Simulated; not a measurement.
## 5-layer 2H-WS2 (2H stacking) in a perpendicular field

The cell holds 15 atoms: 10 S and 5 W. Its edges and angles: a = 3.155 Å, b = 3.155 Å, c = 45.455 Å, α = 90.0°, β = 90.0°, γ = 120.0°. Regions: layer 1: 2H-WS2, 3 atoms (2 S and 1 W); layer 2: 2H-WS2, 3 atoms (2 S and 1 W); layer 3: 2H-WS2, 3 atoms (2 S and 1 W); layer 4: 2H-WS2, 3 atoms (2 S and 1 W); layer 5: 2H-WS2, 3 atoms (2 S and 1 W). Vacuum lies along c.

| Quantity | Value |
| --- | --- |
| method | plane-wave DFT, PBE-D3(BJ), built-in PAW (and 1 further level or step) |
| program | unnamed code |
| settings of one run | cutoff 420 eV, 18×18×1 k-mesh, Fermi-Dirac occupations, smearing width 0.02585 eV, 5 layers, stack 5-layer 2H-WS2 (2H stacking), PAW set soft 2 |
| cost | 6 runs, 17 min in all on 4 threads of Arm Neoverse V1, shared host (the runs of this entry) |
| notes | The program’s warnings: xc potential rough in thin density. Semilocal functionals give gaps that are too small, and excitons are not included. Spin-orbit coupling is left out, which matters for the bands of elements this heavy. |
| gap without field | 0.993 eV |
| ionisation energy, upper face | 5.06 eV |
| electron affinity, upper face | 4.07 eV |
| equivalent conductor thickness, atoms held | 25.7 Å |

The induced dipole equals that of a perfect conductor 25.74 Å thick, while the outer atoms lie 27.45 Å apart; an out-of-plane ε follows only once a thickness t is chosen, by 1 − 1/ε = 25.74 Å / t. The gap goes from 0.99 eV to 0.41 eV at 0.3 V/Å.

[Hosts, paths, dates, database ids (printed as entryN), source tags and the programs' standing remarks are cut or masked in the printed files.]

[Maps of the electrostatic potential energy from the program leave out the sawtooth potential of an applied field or a dipole correction, so their vacuum need not be flat; planar profiles and work functions include it.]
